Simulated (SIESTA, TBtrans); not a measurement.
## 21 atomic layers of InAs(001), As-terminated, between W(100) leads (relaxed at zero bias, lead layers held): electron transport

Which level of theory is enough for the transmission of 21 atomic layers of InAs(001), As-terminated, between W(100) leads (relaxed at zero bias, lead layers held)? The current runs along the third cell vector; the first and last atoms are layers of the leads.

Calculated with SIESTA 5.4.2 and TBtrans 5.4.2; PBE, numerical atomic orbitals (DZP), PseudoDojo norm-conserving files converted to PSML; other levels are named step by step, in the first sound run; inputs show where later runs differ.

## 1. Set-up

The cell holds 47 atoms: 26 W, 11 As and 10 In. Cell: a = 4.497 Å, b = 4.497 Å, c = 52.896 Å, α = 90.0°, β = 90.0°, γ = 90.0°. Regions: left electrode layer, 8 atoms (8 W); scattering region, 31 atoms (10 W, 11 As and 10 In); right electrode layer, 8 atoms (8 W). The structure's axis is c.

## 2. Relaxation with the leads held

Contact distances set the coupling to the leads, so they are relaxed before any transport step; the lead layers are held so that they stay copies of the electrode cell.

RELAX.fdf reads:

```
SystemLabel RELAX
NumberOfAtoms 47
NumberOfSpecies 3
%block ChemicalSpeciesLabel
  1 74 W
  2 33 As
  3 49 In
%endblock ChemicalSpeciesLabel
LatticeConstant 1.0 Ang
%block LatticeVectors
  4.497199 0.000000 0.000000
  0.000000 4.497199 0.000000
  0.000000 0.000000 52.895923
%endblock LatticeVectors
AtomicCoordinatesFormat Ang
%block AtomicCoordinatesAndAtomicSpecies
  0.000000 0.000000 0.795000 1
  2.248600 2.248600 0.795000 1
  2.248600 0.000000 2.385000 1
  0.000000 2.248600 2.385000 1
  0.000000 0.000000 3.975000 1
  2.248600 2.248600 3.975000 1
  2.248600 0.000000 5.565000 1
  0.000000 2.248600 5.565000 1
  0.000000 0.000000 7.155000 1
  2.248600 2.248600 7.155000 1
  2.248600 0.000000 8.745000 1
  0.000000 2.248600 8.745000 1
  0.000000 0.000000 10.560461 2
  2.248600 0.000000 12.069711 3
  2.248600 2.248600 13.578961 2
  0.000000 2.248600 15.088211 3
  0.000000 0.000000 16.597461 2
  2.248600 0.000000 18.106711 3
  2.248600 2.248600 19.615961 2
  0.000000 2.248600 21.125211 3
  0.000000 0.000000 22.634461 2
  2.248600 0.000000 24.143711 3
  2.248600 2.248600 25.652961 2
  0.000000 2.248600 27.162211 3
  0.000000 0.000000 28.671461 2
  2.248600 0.000000 30.180711 3
  2.248600 2.248600 31.689961 2
  0.000000 2.248600 33.199211 3
  0.000000 0.000000 34.708461 2
  2.248600 0.000000 36.217711 3
  2.248600 2.248600 37.726961 2
  0.000000 2.248600 39.236211 3
  0.000000 0.000000 40.745461 2
  2.248600 0.000000 42.560923 1
  0.000000 2.248600 42.560923 1
  0.000000 0.000000 44.150923 1
  2.248600 2.248600 44.150923 1
  2.248600 0.000000 45.740923 1
  0.000000 2.248600 45.740923 1
  0.000000 0.000000 47.330923 1
  2.248600 2.248600 47.330923 1
  2.248600 0.000000 48.920923 1
  0.000000 2.248600 48.920923 1
  0.000000 0.000000 50.510923 1
  2.248600 2.248600 50.510923 1
  2.248600 0.000000 52.100923 1
  0.000000 2.248600 52.100923 1
%endblock AtomicCoordinatesAndAtomicSpecies
XC.Functional GGA
XC.Authors PBE
PAO.BasisSize DZP
PAO.EnergyShift 0.01 Ry
PAO.SplitNorm 0.15
Mesh.Cutoff 200 Ry
ElectronicTemperature 1200 K
Spin non-polarized
MaxSCFIterations 100
SCF.MustConverge false
SCF.DM.Tolerance 0.001
SCF.H.Tolerance 0.01 eV
SCF.Mixer.Method Pulay
SCF.Mixer.Weight 0.1
SCF.Mixer.History 8
WriteMullikenPop 1
%block kgrid.MonkhorstPack
  3 0 0 0.0
  0 3 0 0.0
  0 0 1 0.0
%endblock kgrid.MonkhorstPack
MD.TypeOfRun Broyden
MD.Steps 14
MD.MaxForceTol 0.1 eV/Ang
MD.MaxDispl 0.15 Ang
Geometry.Must.Converge false
WriteForces true
WriteMDXmol true
%block Geometry.Constraints
  atom [1 -- 8]
  atom [40 -- 47]
%endblock Geometry.Constraints
```

On the command line:

```console
OMP_NUM_THREADS=1 mpirun -n 4 siesta RELAX.fdf > relax.out
```

Log:

```text
[set-up: chosen lines alone; mixer, timer, moment and ruler lines and repeats of a warning are left out throughout]
                           *  WELCOME TO SIESTA  *
reinit: Reading from file RELAX.fdf
reinit: System Label: RELAX
Semicore shell(s) with  8 electrons included in the valence for W
Semicore shell(s) with 10 electrons included in the valence for As
Semicore shell(s) with 10 electrons included in the valence for In
%block PAO.Basis                 # Define Basis set
# WARNING: This information might be incomplete!
W                     5                    # Species label, number of l-shells
 n=5   0   1                         # n, l, Nzeta
   2.777
   1.000
 n=6   0   2                         # n, l, Nzeta
   6.681      4.937
   1.000      1.000
 n=5   1   1                         # n, l, Nzeta
   3.293
   1.000
 n=6   1   1                         # n, l, Nzeta
   6.681
   1.000
 n=5   2   2                         # n, l, Nzeta
   5.647      3.913
   1.000      1.000
As                    4                    # Species label, number of l-shells
 n=4   0   2                         # n, l, Nzeta
   4.878      3.442
   1.000      1.000
 n=4   1   2                         # n, l, Nzeta
   6.330      4.543
   1.000      1.000
 n=3   2   1                         # n, l, Nzeta
   2.547
   1.000
 n=4   2   1                         # n, l, Nzeta
   6.330
   1.000
In                    4                    # Species label, number of l-shells
 n=5   0   2                         # n, l, Nzeta
   6.130      4.466
   1.000      1.000
 n=5   1   2                         # n, l, Nzeta
   8.345      6.217
   1.000      1.000
 n=4   2   1                         # n, l, Nzeta
   3.597
   1.000
 n=5   2   1                         # n, l, Nzeta
   8.345
   1.000
%endblock PAO.Basis
siesta: System type = bulk
initatomlists: Number of atoms, orbitals, and projectors:     47   872  1210
redata: Spin configuration                          = none
redata: Mesh Cutoff                                 =   200.0000 Ry
redata: Max. number of SCF Iter                     =      100
Total number of electrons:   659.000000
siesta: k-grid: Number of k-points = 5
  [ 1 -- 8 ]
  [ 40 -- 47 ]
                        Begin Broyden opt. move =      0
Attempting to read DM from file... Failed...
InitMesh: MESH = 40 x 40 x 450 = 720000
InitMesh: Mesh cutoff (required, used) =   200.000   200.024 Ry
[...]
iscf     Eharris(eV)        E_KS(eV)     FreeEng(eV)     dDmax    Ef(eV) dHmax(eV)
   scf:    1  -102453.344895  -103124.185227  -103125.025161  1.174990 -2.504921128.177944
   scf:    2   757164.790359   177806.113363   177804.312440  3.743388 -6.970266**********
   scf:    3   -90783.721543  -103267.754691  -103268.394893  3.789261 -2.929596100.299658
   scf:    4  -103461.383346  -103387.787406  -103388.535309  0.190327 -2.841660 51.831871
   scf:    5  -103407.327084  -103402.737592  -103403.370772  0.090673 -2.908859 49.964784
   scf:    6  -103407.204537  -103407.795608  -103408.438913  0.038348 -2.918911 46.969441
   scf:    7  -103440.708433  -103428.309733  -103429.005590  0.065654 -2.951941 29.565866
   scf:    8  -103446.830857  -103443.407129  -103444.126385  0.108481 -3.149074 10.611719
   scf:    9  -103451.098815  -103449.313012  -103449.988098  0.092636 -3.421251  3.937497
   scf:   10  -103449.121625  -103449.486597  -103450.177455  0.026353 -3.459507  4.274610
   scf:   11  -103449.726334  -103449.692502  -103450.386598  0.013619 -3.496221  1.916076
   scf:   12  -103449.665106  -103449.739795  -103450.429931  0.006463 -3.517212  1.607488
[... 116 or more further cycles, with the geometry moves between them ...]
   scf:    5  -103447.392219  -103449.073457  -103449.605383  0.068273 -3.381189 11.707684
   scf:    6  -103450.200502  -103449.918787  -103450.459982  0.013405 -3.382040  7.939896
   scf:    7  -103450.245751  -103450.097392  -103450.639341  0.003010 -3.385804  7.243574
   scf:    8  -103450.674086  -103450.399574  -103450.943007  0.001449 -3.394861  6.240782
   scf:    9  -103451.328685  -103450.945606  -103451.492504  0.005477 -3.422931  3.486171
   scf:   10  -103451.002065  -103450.974357  -103451.521328  0.000581 -3.425662  3.255003
   scf:   11  -103451.176625  -103451.172282  -103451.722698  0.006861 -3.459516  0.130128
   scf:   12  -103451.173243  -103451.172814  -103451.723103  0.000737 -3.460224  0.077356
   scf:   13  -103451.173250  -103451.173047  -103451.723313  0.000534 -3.460549  0.057475
   scf:   14  -103451.173372  -103451.173254  -103451.723525  0.001116 -3.461038  0.017643
   scf:   15  -103451.173266  -103451.173262  -103451.723535  0.000165 -3.461144  0.015986
   scf:   16  -103451.173261  -103451.173263  -103451.723542  0.000109 -3.461182  0.004828
SCF Convergence by DM+H criterion
max |DM_out - DM_in|         :     0.0001091804
max |H_out - H_in|      (eV) :     0.0048282026
SCF cycle converged after 16 iterations
[...]
siesta: E_KS(eV) =          -103451.1733
[...]
Max    0.097406    constrained
[...]
outcoor: Relaxed atomic coordinates (Ang):
[...]
siesta: Final energy (eV):
siesta:  Band Struct. =  -18396.048412
siesta:       Kinetic =   48560.258320
siesta:       Hartree =  241309.665081
siesta:         Edftu =       0.000000
siesta:       Eso     =       0.000000
siesta:    Ext. field =       0.000000
siesta:         Exch. =  -22792.418148
siesta:         Corr. =   -1480.075153
siesta:     Bulk bias =       0.000000
siesta:   Exch.-corr. =  -24272.493301
siesta:  Ion-electron = -533573.108682
siesta:       Ion-ion =  164524.505318
siesta:       Ekinion =       0.000000
siesta: D3 dispersion =       0.000000
siesta:         Total = -103451.173263
siesta:         Fermi =      -3.461182
[...]
WARNING: BASIS_ENTHALPY and BASIS_HARRIS_ENTHALPY files are deprecated. They will be removed in future releases.
[...]
Job completed
Job completed
```

It took 17 min on 4 MPI ranks of Arm Neoverse V1, shared host; peak memory 1.4 GiB.

Step by step:

| step | energy less that of the first step (eV) |
| --- | --- |
| 1 | 0.0000 |
| 2 | -0.2514 |
| 3 | -0.8990 |
| 4 | -1.2430 |
| 5 | -1.2082 |
| 6 | -1.3297 |
| 7 | -1.3317 |
| 8 | -1.3432 |

The atoms that moved most (Å):

| atom | dx | dy | dz | length |
| --- | --- | --- | --- | --- |
| As33 | 0.000 | 0.000 | 0.448 | 0.448 |
| As13 | 0.000 | 0.000 | -0.445 | 0.445 |
| W12 | 0.000 | 0.000 | -0.067 | 0.067 |
| W37 | 0.000 | 0.000 | -0.066 | 0.066 |
| W34 | 0.000 | 0.000 | 0.063 | 0.063 |
| W10 | 0.000 | 0.000 | 0.061 | 0.061 |
| In16 | 0.000 | 0.000 | 0.039 | 0.039 |
| In30 | 0.000 | 0.000 | -0.035 | 0.035 |

This step gave:

| Quantity | Value |
| --- | --- |
| free energy | -103451.7235 eV |
| Fermi energy | -3.461 eV |
| orbitals | 872 |
| largest force component on a free atom | 0.09741 eV/Å |
| geometry steps | 9 |

The path lists 8 of the run's 9 geometries; the energy of the last one is missing from the table. From the first geometry to the last the energy changes by -1.35 eV.

## 3. Bulk run of the lead

This step: PBE, numerical atomic orbitals (DZP), PseudoDojo norm-conserving files converted to PSML; periodic bulk run (SIESTA 5.4.2).

System of this step: principal layer of the lead. The cell holds 8 atoms: 8 W. Cell: a = 4.497 Å, b = 4.497 Å, c = 6.360 Å, α = 90.0°, β = 90.0°, γ = 90.0°. The structure's axis is c.

First the electrode alone: a periodic run of one principal layer, saved for the self-energies. Its Fermi level is the reference for all that follows.

ELEC.fdf reads:

```
SystemLabel ELEC
NumberOfAtoms 8
NumberOfSpecies 3
%block ChemicalSpeciesLabel
  1 74 W
  2 33 As
  3 49 In
%endblock ChemicalSpeciesLabel
LatticeConstant 1.0 Ang
%block LatticeVectors
  4.497199 0.000000 0.000000
  0.000000 4.497199 0.000000
  0.000000 0.000000 6.360000
%endblock LatticeVectors
AtomicCoordinatesFormat Ang
%block AtomicCoordinatesAndAtomicSpecies
  0.000000 0.000000 0.795000 1
  2.248600 2.248600 0.795000 1
  2.248600 0.000000 2.385000 1
  0.000000 2.248600 2.385000 1
  0.000000 0.000000 3.975000 1
  2.248600 2.248600 3.975000 1
  2.248600 0.000000 5.565000 1
  0.000000 2.248600 5.565000 1
%endblock AtomicCoordinatesAndAtomicSpecies
XC.Functional GGA
XC.Authors PBE
PAO.BasisSize DZP
PAO.EnergyShift 0.01 Ry
PAO.SplitNorm 0.15
Mesh.Cutoff 300 Ry
ElectronicTemperature 300 K
Spin non-polarized
MaxSCFIterations 200
SCF.MustConverge true
SCF.DM.Tolerance 0.0001
SCF.H.Tolerance 0.001 eV
SCF.Mixer.Method Pulay
SCF.Mixer.Weight 0.05
SCF.Mixer.History 10
WriteMullikenPop 1
%block kgrid.MonkhorstPack
  6 0 0 0.0
  0 6 0 0.0
  0 0 16 0.0
%endblock kgrid.MonkhorstPack
Diag.ParallelOverK true
TS.HS.Save true
TS.DE.Save true
```

On the command line:

```console
OMP_NUM_THREADS=1 mpirun -n 4 siesta ELEC.fdf > periodic.lead.out
```

Log:

```text
[set-up: chosen lines alone; mixer, timer, moment and ruler lines and repeats of a warning are left out throughout]
                           *  WELCOME TO SIESTA  *
reinit: Reading from file ELEC.fdf
reinit: System Label: ELEC
Semicore shell(s) with  8 electrons included in the valence for W
Semicore shell(s) with 10 electrons included in the valence for As
Semicore shell(s) with 10 electrons included in the valence for In
%block PAO.Basis                 # Define Basis set
# WARNING: This information might be incomplete!
W                     5                    # Species label, number of l-shells
 n=5   0   1                         # n, l, Nzeta
   2.777
   1.000
 n=6   0   2                         # n, l, Nzeta
   6.681      4.937
   1.000      1.000
 n=5   1   1                         # n, l, Nzeta
   3.293
   1.000
 n=6   1   1                         # n, l, Nzeta
   6.681
   1.000
 n=5   2   2                         # n, l, Nzeta
   5.647      3.913
   1.000      1.000
As                    4                    # Species label, number of l-shells
 n=4   0   2                         # n, l, Nzeta
   4.878      3.442
   1.000      1.000
 n=4   1   2                         # n, l, Nzeta
   6.330      4.543
   1.000      1.000
 n=3   2   1                         # n, l, Nzeta
   2.547
   1.000
 n=4   2   1                         # n, l, Nzeta
   6.330
   1.000
In                    4                    # Species label, number of l-shells
 n=5   0   2                         # n, l, Nzeta
   6.130      4.466
   1.000      1.000
 n=5   1   2                         # n, l, Nzeta
   8.345      6.217
   1.000      1.000
 n=4   2   1                         # n, l, Nzeta
   3.597
   1.000
 n=5   2   1                         # n, l, Nzeta
   8.345
   1.000
%endblock PAO.Basis
siesta: System type = bulk
initatomlists: Number of atoms, orbitals, and projectors:      8   152   256
redata: Spin configuration                          = none
redata: Mesh Cutoff                                 =   300.0000 Ry
redata: Max. number of SCF Iter                     =      200
Total number of electrons:   112.000000
siesta: k-grid: Number of k-points = 312
Attempting to read DM from file... Failed...
InitMesh: MESH = 48 x 48 x 72 = 165888
InitMesh: Mesh cutoff (required, used) =   300.000   314.848 Ry
[...]
iscf     Eharris(eV)        E_KS(eV)     FreeEng(eV)     dDmax    Ef(eV) dHmax(eV)
   scf:    1   -16476.007935   -16500.896190   -16500.900417  1.044238 -1.955937  5.315237
   scf:    2   -16502.315312   -16501.611034   -16501.615949  0.023557 -2.026431  4.903682
   scf:    3   -16508.234701   -16505.693063   -16505.698401  0.251295 -2.965513  0.025599
   scf:    4   -16505.693938   -16505.694057   -16505.699251  0.006399 -2.942671  0.096520
   scf:    5   -16505.695919   -16505.695063   -16505.700224  0.009257 -2.963990  0.009950
   scf:    6   -16505.695061   -16505.695062   -16505.700224  0.000090 -2.963917  0.010441
   scf:    7   -16505.695079   -16505.695072   -16505.700236  0.000881 -2.967606  0.000272
mix: Pulay -- inversion failed, > SVD [rank/size] 3 / 6
   scf:    8   -16505.695073   -16505.695073   -16505.700236  0.000011 -2.967560  0.000140
SCF Convergence by DM+H criterion
max |DM_out - DM_in|         :     0.0000114353
max |H_out - H_in|      (eV) :     0.0001398775
SCF cycle converged after 8 iterations
[...]
siesta: E_KS(eV) =           -16505.6951
[...]
Max    0.000010    constrained
[...]
siesta: Final energy (eV):
siesta:  Band Struct. =   -3528.799060
siesta:       Kinetic =    4407.123558
siesta:       Hartree =    1755.993814
siesta:         Edftu =       0.000000
siesta:       Eso     =       0.000000
siesta:    Ext. field =       0.000000
siesta:         Exch. =   -3359.629701
siesta:         Corr. =    -244.122887
siesta:     Bulk bias =       0.000000
siesta:   Exch.-corr. =   -3603.752589
siesta:  Ion-electron =   -8968.692188
siesta:       Ion-ion =  -10096.367668
siesta:       Ekinion =       0.000000
siesta: D3 dispersion =       0.000000
siesta:         Total =  -16505.695073
siesta:         Fermi =      -2.967560
[...]
WARNING: BASIS_ENTHALPY and BASIS_HARRIS_ENTHALPY files are deprecated. They will be removed in future releases.
[...]
Mulliken Atomic Populations:
Atom #   charge [q] valence [e]  Species
     1     0.000002   13.999998  W
     2    -0.000002   14.000002  W
     3     0.000000   14.000000  W
     4     0.000000   14.000000  W
     5     0.000002   13.999998  W
     6    -0.000002   14.000002  W
     7     0.000000   14.000000  W
     8     0.000000   14.000000  W
--------------------
 Total     0.000000
[...]
Job completed
Job completed
```

It took 25 s on 4 MPI ranks; peak memory 0.88 GiB.

This step gave:

```
free energy                                    : -16505.7002 eV
Fermi energy                                   : -2.968 eV
orbitals                                       : 152
largest coupling past the next principal layer : 0 eV
```

SIESTA lists orbital radii in bohr. The longest on the lead's atoms, 6.68 bohr, is 3.54 Å, so two such orbitals overlap up to 7.07 Å; the nearest atoms of layers two apart are 8.26 Å apart. The projectors of the pseudopotentials let the Hamiltonian reach a little farther than the overlap.

A principal layer may touch only the next one. The stored Hamiltonian has no element past the next layer.

[end of part 1 of 3]

[Logs are printed without paths, hosts, clocks, repeated set-up lines and the standing remarks that a program may print on its own settings, such as how far it seeks lower states.]

[Hosts, paths, dates, database ids (printed as entryN), source tags and the programs' standing remarks are cut or masked in the printed files.]

[The hand estimate by Mott's formula is printed only where it lies within 25 % of the full integral.]
